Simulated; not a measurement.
# vacancy in Al(100), 2x2: scattering by a point defect

Aim: the resistance that vacancy in Al(100), 2x2 adds to the host.

Main program and level: unnamed code; plane-wave DFT, PBE, PAW files; ballistic transport by layer matching (Landauer), zero bias; PAW set soft_1, in the first sound run; inputs show where later runs differ.

## 1. The starting structure

The cell holds 47 atoms: 47 Al. Its edges and angles: a = 5.725 Å, b = 5.725 Å, c = 24.288 Å, α = 90.0°, β = 90.0°, γ = 90.0°. It derives from Al. Regions: lead, 24 atoms (24 Al); scattering region, 23 atoms (23 Al). The structure is stacked along c, and the current runs across the ab planes.

## 2. Transmission at ideal sites

The defect sits in one plane of the supercell, all atoms on ideal sites; the layers about the cell's end are the lead. The mesh across the current, 10×10, is finer than the density's, because channels open and close sharply across the zone. Energies from -0.1 to 0.1 eV in steps of 0.05 eV are too few for the program's thermal sum, so it prints no conductance; for a metal the transmission near the Fermi level serves, at a fraction of the cost.

The input, input.yaml:

```yaml
crystal:
  lattice:
    - [5.7246940741, 0.0, 0.0]
    - [0.0, 5.7246940741, 0.0]
    - [0.0, 0.0, 24.28782]
  atoms:
    - { symbol: Al, position: [0.0, 0.0, 0.0416666667] }
    - { symbol: Al, position: [0.0, 0.5, 0.0416666667] }
    - { symbol: Al, position: [0.5, 0.0, 0.0416666667] }
    - { symbol: Al, position: [0.5, 0.5, 0.0416666667] }
    - { symbol: Al, position: [0.25, 0.25, 0.125] }
    - { symbol: Al, position: [0.25, 0.75, 0.125] }
    - { symbol: Al, position: [0.75, 0.25, 0.125] }
    - { symbol: Al, position: [0.75, 0.75, 0.125] }
    - { symbol: Al, position: [0.0, 0.0, 0.2083333333] }
    - { symbol: Al, position: [0.0, 0.5, 0.2083333333] }
    - { symbol: Al, position: [0.5, 0.0, 0.2083333333] }
    - { symbol: Al, position: [0.5, 0.5, 0.2083333333] }
    - { symbol: Al, position: [0.25, 0.25, 0.2916666667] }
    - { symbol: Al, position: [0.25, 0.75, 0.2916666667] }
    - { symbol: Al, position: [0.75, 0.25, 0.2916666667] }
    - { symbol: Al, position: [0.75, 0.75, 0.2916666667] }
    - { symbol: Al, position: [0.0, 0.0, 0.375] }
    - { symbol: Al, position: [0.0, 0.5, 0.375] }
    - { symbol: Al, position: [0.5, 0.0, 0.375] }
    - { symbol: Al, position: [0.5, 0.5, 0.375] }
    - { symbol: Al, position: [0.25, 0.25, 0.4583333333] }
    - { symbol: Al, position: [0.25, 0.75, 0.4583333333] }
    - { symbol: Al, position: [0.75, 0.25, 0.4583333333] }
    - { symbol: Al, position: [0.75, 0.75, 0.4583333333] }
    - { symbol: Al, position: [0.0, 0.5, 0.5416666667] }
    - { symbol: Al, position: [0.5, 0.0, 0.5416666667] }
    - { symbol: Al, position: [0.5, 0.5, 0.5416666667] }
    - { symbol: Al, position: [0.25, 0.25, 0.625] }
    - { symbol: Al, position: [0.25, 0.75, 0.625] }
    - { symbol: Al, position: [0.75, 0.25, 0.625] }
    - { symbol: Al, position: [0.75, 0.75, 0.625] }
    - { symbol: Al, position: [0.0, 0.0, 0.7083333333] }
    - { symbol: Al, position: [0.0, 0.5, 0.7083333333] }
    - { symbol: Al, position: [0.5, 0.0, 0.7083333333] }
    - { symbol: Al, position: [0.5, 0.5, 0.7083333333] }
    - { symbol: Al, position: [0.25, 0.25, 0.7916666667] }
    - { symbol: Al, position: [0.25, 0.75, 0.7916666667] }
    - { symbol: Al, position: [0.75, 0.25, 0.7916666667] }
    - { symbol: Al, position: [0.75, 0.75, 0.7916666667] }
    - { symbol: Al, position: [0.0, 0.0, 0.875] }
    - { symbol: Al, position: [0.0, 0.5, 0.875] }
    - { symbol: Al, position: [0.5, 0.0, 0.875] }
    - { symbol: Al, position: [0.5, 0.5, 0.875] }
    - { symbol: Al, position: [0.25, 0.25, 0.9583333333] }
    - { symbol: Al, position: [0.25, 0.75, 0.9583333333] }
    - { symbol: Al, position: [0.75, 0.25, 0.9583333333] }
    - { symbol: Al, position: [0.75, 0.75, 0.9583333333] }
kpoints:
  mp_grid: { grid: [4, 4, 1] }
hamiltonian:
  xc: pbe
  pseudopotentials: { kind: paw, paw: { folder: soft_1 } }
scf:
  occupations: { method: fermi_dirac, width: 0.1 }
output:
  transmission: { leads: [[0, 4]], kmesh: [10, 10], e_range: [-0.1, 0.1], de: 0.05 }
  write_potential: true
  write_density: true
  volumetric_format: npy
  elf: true
```

On the command line:

```
> dft run input.yaml --threads 4 --pin off --max-ram 15360MiB --backend cpu --events-out ev --progress --plain --runs-dir out
```

Numbers of over 12 decimals in the logs are rounded to 6 here.

What it wrote:

```text
Engine: dft, x86_64-unknown-linux-gnu
Pseudopotentials: kind: paw
Pseudopotential: Al, paw, valence charge 3, recommended cutoff 420 eV (normal), soft_1/Al.paw
Functional definition: PBE
  parameter kappa = 0.804
  parameter beta = 0.066725
  exchange = pbe_x(kappa = kappa, mu = beta*pi^2/3)
  correlation = pbe_c(beta = beta)
Crystal: 47 atoms, lattice volume = 795.963 Å³
Basis set: ecut = 420 eV, 15629 PW (Γ)
Bands: 118, of which v1, the nominal top of the filled ones, is band 71 counted from 1 (70 counted from 0)
Symmetry: 16 space group operations
Space group: P4/mmm (ITA 123), of the structure as read, at distance tolerance 9.3e-5 Å
k-points: 6 of 16
Non-local potential: Al, projectors of the file, l = 0: 2, l = 1: 2, l = 2: 1
PAW form: soft (Blöchl's): semilocal exchange-correlation on the pseudo side does not see the compensation charge
PAW one-centre angular grid: Al, 110 points (default); XC on 64 Gauss nodes
Initial density: superposition of atomic densities (chi_scale 0.1, normalization cell)
Initial wavefunctions: pseudopotential atomic-orbital guess
Functional: x = pbe(κ = 0.804, μ = 0.219515), c = pbe(β = 0.066725)
SCF iter   1: F=—  HF=-25263.647271 eV  |F-HF|=—  |Δ(HF+E_count)|=         —  Δρ=2.27e-2  dr2=8.78e0  ethr=3.10e-3  ⟨swp⟩=6.0  Hψ=3335  notcnv=0  defer=23
preconditioner: auto → Kerker (q_TF=auto, 2.045 Å⁻¹)  [metal: Δε(μ)=0.042 eV  Ē_g=6.671 eV  σ=0.100 eV  W_gap=0.10  n_scr=110 (ndim 8)  ℏωp=15.6 eV  f_vac=0.000  D(μ)=23.82/eV (n_scr^D=148)]
SCF iter   2: F=—  HF=-25262.842542 eV  |F-HF|=—  |Δ(HF+E_count)|=   8.05e-1  Δρ=1.49e-2  dr2=3.22e0  ethr=3.10e-3  ⟨swp⟩=1.5  Hψ=819  notcnv=0  defer=28
SCF iter   3: F=—  HF=-25261.861414 eV  |F-HF|=—  |Δ(HF+E_count)|=   9.81e-1  Δρ=1.28e-3  dr2=1.94e-2  ethr=2.28e-3  ⟨swp⟩=1.8  Hψ=714  notcnv=0  defer=35
SCF iter   4: F=—  HF=-25261.856929 eV  |F-HF|=—  |Δ(HF+E_count)|=   4.48e-3  Δρ=3.38e-4  dr2=2.06e-3  ethr=1.38e-5  ⟨swp⟩=2.3  Hψ=1004  notcnv=0  defer=72
SCF iter   5: F=—  HF=-25261.857344 eV  |F-HF|=—  |Δ(HF+E_count)|=   4.15e-4  Δρ=1.09e-4  dr2=6.57e-4  ethr=1.46e-6  ⟨swp⟩=2.0  Hψ=918  notcnv=0  defer=72
SCF iter   6: F=—  HF=-25261.857413 eV  |F-HF|=—  |Δ(HF+E_count)|=   6.93e-5  Δρ=3.59e-5  dr2=4.54e-5  ethr=4.66e-7  ⟨swp⟩=2.0  Hψ=820  notcnv=0  defer=72
SCF iter   7: F=—  HF=-25261.857453 eV  |F-HF|=—  |Δ(HF+E_count)|=   3.97e-5  Δρ=4.12e-6  dr2=3.63e-7  ethr=3.22e-8  ⟨swp⟩=2.0  Hψ=1016  notcnv=0  defer=73
SCF iter   8: F=-25261.857453 eV  HF=-25261.857453 eV  |F-HF|=1.72e-9  |Δ(HF+E_count)|=   5.27e-8  Δρ=8.75e-7  dr2=8.02e-9  ethr=7.09e-11  ⟨swp⟩=21.2  Hψ=3217  notcnv=0
SCF 1 converged in 8 iterations: F = -25261.857453 eV  dr2 = 8.02e-9
  greatest PAW one-centre occupation: 0.453 electrons in one spin orbital (limit 2), on the Al atom at site 24 (counted from 0), in its partial waves of l = 0
transmission: 68 of 651 steps passed
transmission: 138 of 651 steps passed
[...]
transmission: 651 of 651 steps passed
SCF converged after 8 iterations
Free energy (F): -25261.857453 eV
Harris-Foulkes:  -25261.857453 eV  (|F-HF|=1.72e-9)
Internal energy: -25261.076946 eV  (E = F + TS)
E sigma→0 (E₀):  -25261.467200 eV
Entropy (-TS):   -0.780507 eV (-16.607 meV/atom)
Fermi energy:    7.571944 eV
--- Per-component energies (eV) ---
  E_band       = 462.141324
  E_kinetic    = 1048.172065
  E_local      = 365.162206  (includes V_loc(G=0)·N_el)
  E_nonlocal   = 469.152366
  E_hartree    = 53.473085
  E_xc         = -1765.668257
  E_vxc        = -1363.552075  (∫ρ·V_xc dr)
  E_paw        = -22061.442650  (= ΣΔE_a)
  E_vpaw       = -163.739204  (= ΣTr[D̂ρ^β])
  E_aug_tail   = -0.000100  (compensation charges beyond the density's cutoff)
  E_ewald      = -3369.925661
  E_smearing   = -0.780507  (= −TS)
  E_closure    = 0.000000  (closes the sum)
  Σ components = -25261.857453   (vs F -25261.857453, Δ=0.00e0)
--- Band table (eV; the first three rows and the last of 6) ---
  k-point 0: bands = [... 67 lower, 6.9114, 6.9114, 6.9819, 6.9887, 6.9931, 7.0024, 7.0240, 7.0999, ... 43 higher]
  k-point 1: bands = [... 67 lower, 7.2423, 7.3349, 7.3987, 7.4111, 7.4504, 7.5648, 7.5913, 7.9278, ... 43 higher]
  k-point 2: bands = [... 67 lower, 7.3315, 7.3450, 7.3756, 7.5800, 7.6743, 7.9964, 7.9979, 8.0283, ... 43 higher]
  k-point 5: bands = [... 67 lower, 7.8526, 7.9742, 8.0096, 8.1188, 8.1188, 8.4660, 8.4753, 8.4778, ... 43 higher]
--- Transmission ---
  basis      : 293 plane waves across, 31 finite elements along
  points     : 21, standing for a mesh of 10 x 10
  energies   : 5 from -0.100000 to 0.100000 eV about the Fermi level, 0.050000 eV apart; the leads are filled to 0.000000 eV, and channels, transmission and decay are at 0.000000 eV
  crystal 0  : Al4, at the sites [0, 4], period 2.0240 Å, over 22.26 Å; its Hamiltonian steps by up to 28.6 meV: too much for a lead, lay more layers or, if its atoms are ordered, name the step of that order
    offset         : up to 0.0000 Å between an atom of the period and one for which it stands
    channels       : 6.370000e0 a spin
    conductance    : none, the energies end too early or step too widely for 300 K: set another output.transmission.e_range or a lower de, or, where they end at an eighth of basis.ecutwfc, a higher one
  junction   : crystal 0 to crystal 0, 1.33 to 23.59 Å
    transmission   : 5.098841e0 a spin
    conductance    : none, the energies end too early or step too widely for 300 K: set another output.transmission.e_range or a lower de, or, where they end at an eighth of basis.ecutwfc, a higher one
```

Run time: 95 s. Hardware: 4 threads of Intel Xeon 6975P-C (Granite Rapids), shared host; peak memory 2.4 GiB.

This run has no spin polarisation although its electron count is odd.

Numbers from this step:

```yaml
free_energy: -25261.8575 eV
energy_at_zero_smearing: -25261.4672 eV
fermi_energy: 7.572 eV
cell_area: 32.77 Å²
transmission_per_spin_nearest_the_fermi_level: 5.099
open_channels_per_spin_nearest_the_fermi_level: 6.37
step_of_the_lead_s_potential: 28.6 meV
```

Per spin. Transmission, zone mean against energy, zero at the Fermi level:

```tsv
energy (eV)	transmission, zone mean
-0.1000	5.04
-0.0500	5.04
0.0000	5.10
0.0500	5.24
0.1000	5.27
```

Per spin. Table of open channels, zone mean, lead by energy, zero at the Fermi level:

```tsv
energy (eV)	open channels, zone mean, lead
-0.1000	6.21
-0.0500	6.13
0.0000	6.37
0.0500	6.37
0.1000	6.49
```

Transmission over k1 and k2. At 0.0000 eV from the Fermi level.

Ten even steps from '_' (1.85) to '@' (7.05):
```
__::::**######**::::
++::++**######**++::
%%****++**##**++****
%%####**@@++@@**####
%%######++@@++######
%%####**@@++@@**####
%%****++**##**++****
++::++**######**++::
__::::**######**::::
____++%%%%%%%%%%++__
```
Columns: k1 (b1) from -0.5 to 0.4; rows upwards: k2 (b2) from -0.5 to 0.4.

Open channels over k1 and k2. At 0.0000 eV from the Fermi level.

Ten even steps from '_' (4.00) to '@' (9.00):
```
__==__==========__==
%%__==**======**==__
%%==**==**%%**==**==
%%====**@@::@@**====
%%====%%::@@::%%====
%%====**@@::@@**====
%%==**==**%%**==**==
%%__==**======**==__
__==__==========__==
____%%%%%%%%%%%%%%__
```
Columns: k1 (b1) from -0.5 to 0.4; rows upwards: k2 (b2) from -0.5 to 0.4.

Valence density in the ca plane at fractional y = 0.250, with atoms of Al within 0.2 Å of it. It is the smooth field of the valence electrons, not physical close to the nuclei.

Ten even steps from '0' (0.06 e/Å³) to '9' (0.21 e/Å³), each cell a mean:
```
88888889999888888899975322246899988888889999
87666899889876667998886321247888987666799889
86445785237864457852367421357522786445785226
85334772005853347730057532367300586434783004
86445785237864457852378644579523786445785227
87666899889876668997899766689978997666799889
88888889999888888899988888888999988888889999
88888888998888988889888888888899888898888998
87777899999877778999998777789999988777899999
86556797568865567974589755579755887555797558
85434783016864347830168533478401586434784015
85434783016864347830157422367301586434784015
86556797568865567975576421257755886555797558
87777899999877778999985322246899987777899999
88898888998888988899875322245799888898888998
```
Columns run along c (16.0 Å, from fractional 0.17 to 0.83 of the cell), rows up along a (5.7 Å). Atoms in or near the plane, at fractional coordinates: Al at (0.29, 0.25), Al at (0.29, 0.75), Al at (0.46, 0.25), Al at (0.46, 0.75), Al at (0.63, 0.25), Al at (0.63, 0.75), Al at (0.79, 0.25), Al at (0.79, 0.75).

Electrostatic potential energy in the ca plane at fractional y = 0.250, with atoms of Al within 0.2 Å of it. With pseudopotentials it is smooth inside the atoms' cores, unlike the true potential.

Ten even steps from '0' (-8 eV) to '9' (10 eV), each cell a mean:
```
88888887667888888876689999998766788888887667
78888861003788888610037999986200378888862003
58999711640589997216405899972164048999721540
48999704980489997149803899971399038999713991
58999721630589997206405899972054058999730540
78888862014788888620037888886200378888862003
88888887667888888876678888888766788888887667
98878888778988789887789887888877898878888778
88888874336888888753368888887533688888875335
68999830101689998401016899984011168999840110
58999703970489997129704899971298048999712980
58999703970489997139704899971298048999712880
68999830101689998401016899984010168999840100
88888875336888888753368999997533688888875336
98878988778988788887789999999877898878998778
```
Columns run along c (16.0 Å, from fractional 0.17 to 0.83 of the cell; values clipped at the 3rd and 97th percentile), rows up along a (5.7 Å). Atoms in or near the plane, at fractional coordinates: Al at (0.29, 0.25), Al at (0.29, 0.75), Al at (0.46, 0.25), Al at (0.46, 0.75), Al at (0.63, 0.25), Al at (0.63, 0.75), Al at (0.79, 0.25), Al at (0.79, 0.75).

ELF in the ca plane at fractional y = 0.250, with atoms of Al within 0.2 Å of it. It is the smooth field of the valence electrons, not physical close to the nuclei.

Values, 8 rows by 16 columns, each cell a mean:
```
0.55 0.52 0.60 0.58 0.56 0.52 0.60 0.65 0.52 0.41 0.65 0.61 0.55 0.52 0.60 0.57
0.42 0.32 0.34 0.23 0.42 0.32 0.34 0.26 0.46 0.34 0.39 0.23 0.42 0.32 0.35 0.22
0.45 0.37 0.41 0.29 0.45 0.37 0.42 0.30 0.51 0.42 0.46 0.28 0.46 0.36 0.43 0.27
0.58 0.57 0.61 0.62 0.57 0.58 0.61 0.59 0.56 0.55 0.58 0.61 0.59 0.57 0.61 0.62
0.55 0.53 0.60 0.58 0.55 0.53 0.60 0.56 0.56 0.53 0.59 0.57 0.57 0.52 0.60 0.57
0.42 0.32 0.34 0.23 0.42 0.32 0.34 0.25 0.49 0.38 0.39 0.23 0.42 0.31 0.35 0.22
0.45 0.37 0.42 0.29 0.46 0.37 0.41 0.32 0.48 0.35 0.47 0.29 0.45 0.36 0.43 0.27
0.58 0.57 0.61 0.61 0.58 0.56 0.61 0.69 0.52 0.43 0.66 0.66 0.57 0.57 0.61 0.61
```
Columns run along c (16.0 Å, from fractional 0.17 to 0.83 of the cell), rows up along a (5.7 Å). Atoms in or near the plane, at fractional coordinates: Al at (0.29, 0.25), Al at (0.29, 0.75), Al at (0.46, 0.25), Al at (0.46, 0.75), Al at (0.63, 0.25), Al at (0.63, 0.75), Al at (0.79, 0.25), Al at (0.79, 0.75).

Over the solved energies the transmission per spin lies between 5.04 and 5.27, out of 6.31 channels of the lead on average (up to 6.49). The log calls the step of a lead's potential too much.

## 3. Resistance at ideal sites

This step: plane-wave DFT, PBE, PAW files; ballistic transport by layer matching (Landauer), zero bias; area resistance of the defect plane and resistivity an atomic per cent; PAW set soft_1.

This step gave:

```yaml
area_resistance: 0.1530 fΩ m²
t_over_the_leads_mean_channel_count: 0.8147
resistivity_per_at_scaled_from_this_dense_plane_with_the_factor_3_over_4_for_isotropic_scattering: 2.268 µΩ cm
```

Averaged over the energies near the Fermi level, 81.5 % of the channels pass, which makes 0.153 fΩ m².

By hand, with T and the leads' channels N averaged over the energies near the Fermi level: RA = A (h/2e²)(1/T − 1/N) = 32.77×10⁻²⁰ m² × 12 906 Ω × (1/5.124 − 1/6.29) = 0.153 fΩ m². Per atomic per cent: RA × A / V_atom × 0.01 × 3/4 = 2.27 µΩ cm, with the host's V_atom = 16.58 Å³.

(Continued in part 2 of 2.)

[Logs are printed without paths, hosts, clocks, repeated set-up lines and the standing remarks that a program may print on its own settings, such as how far it seeks lower states.]

[Hosts, paths, dates, database ids (printed as entryN), source tags and the programs' standing remarks are cut or masked in the printed files.]
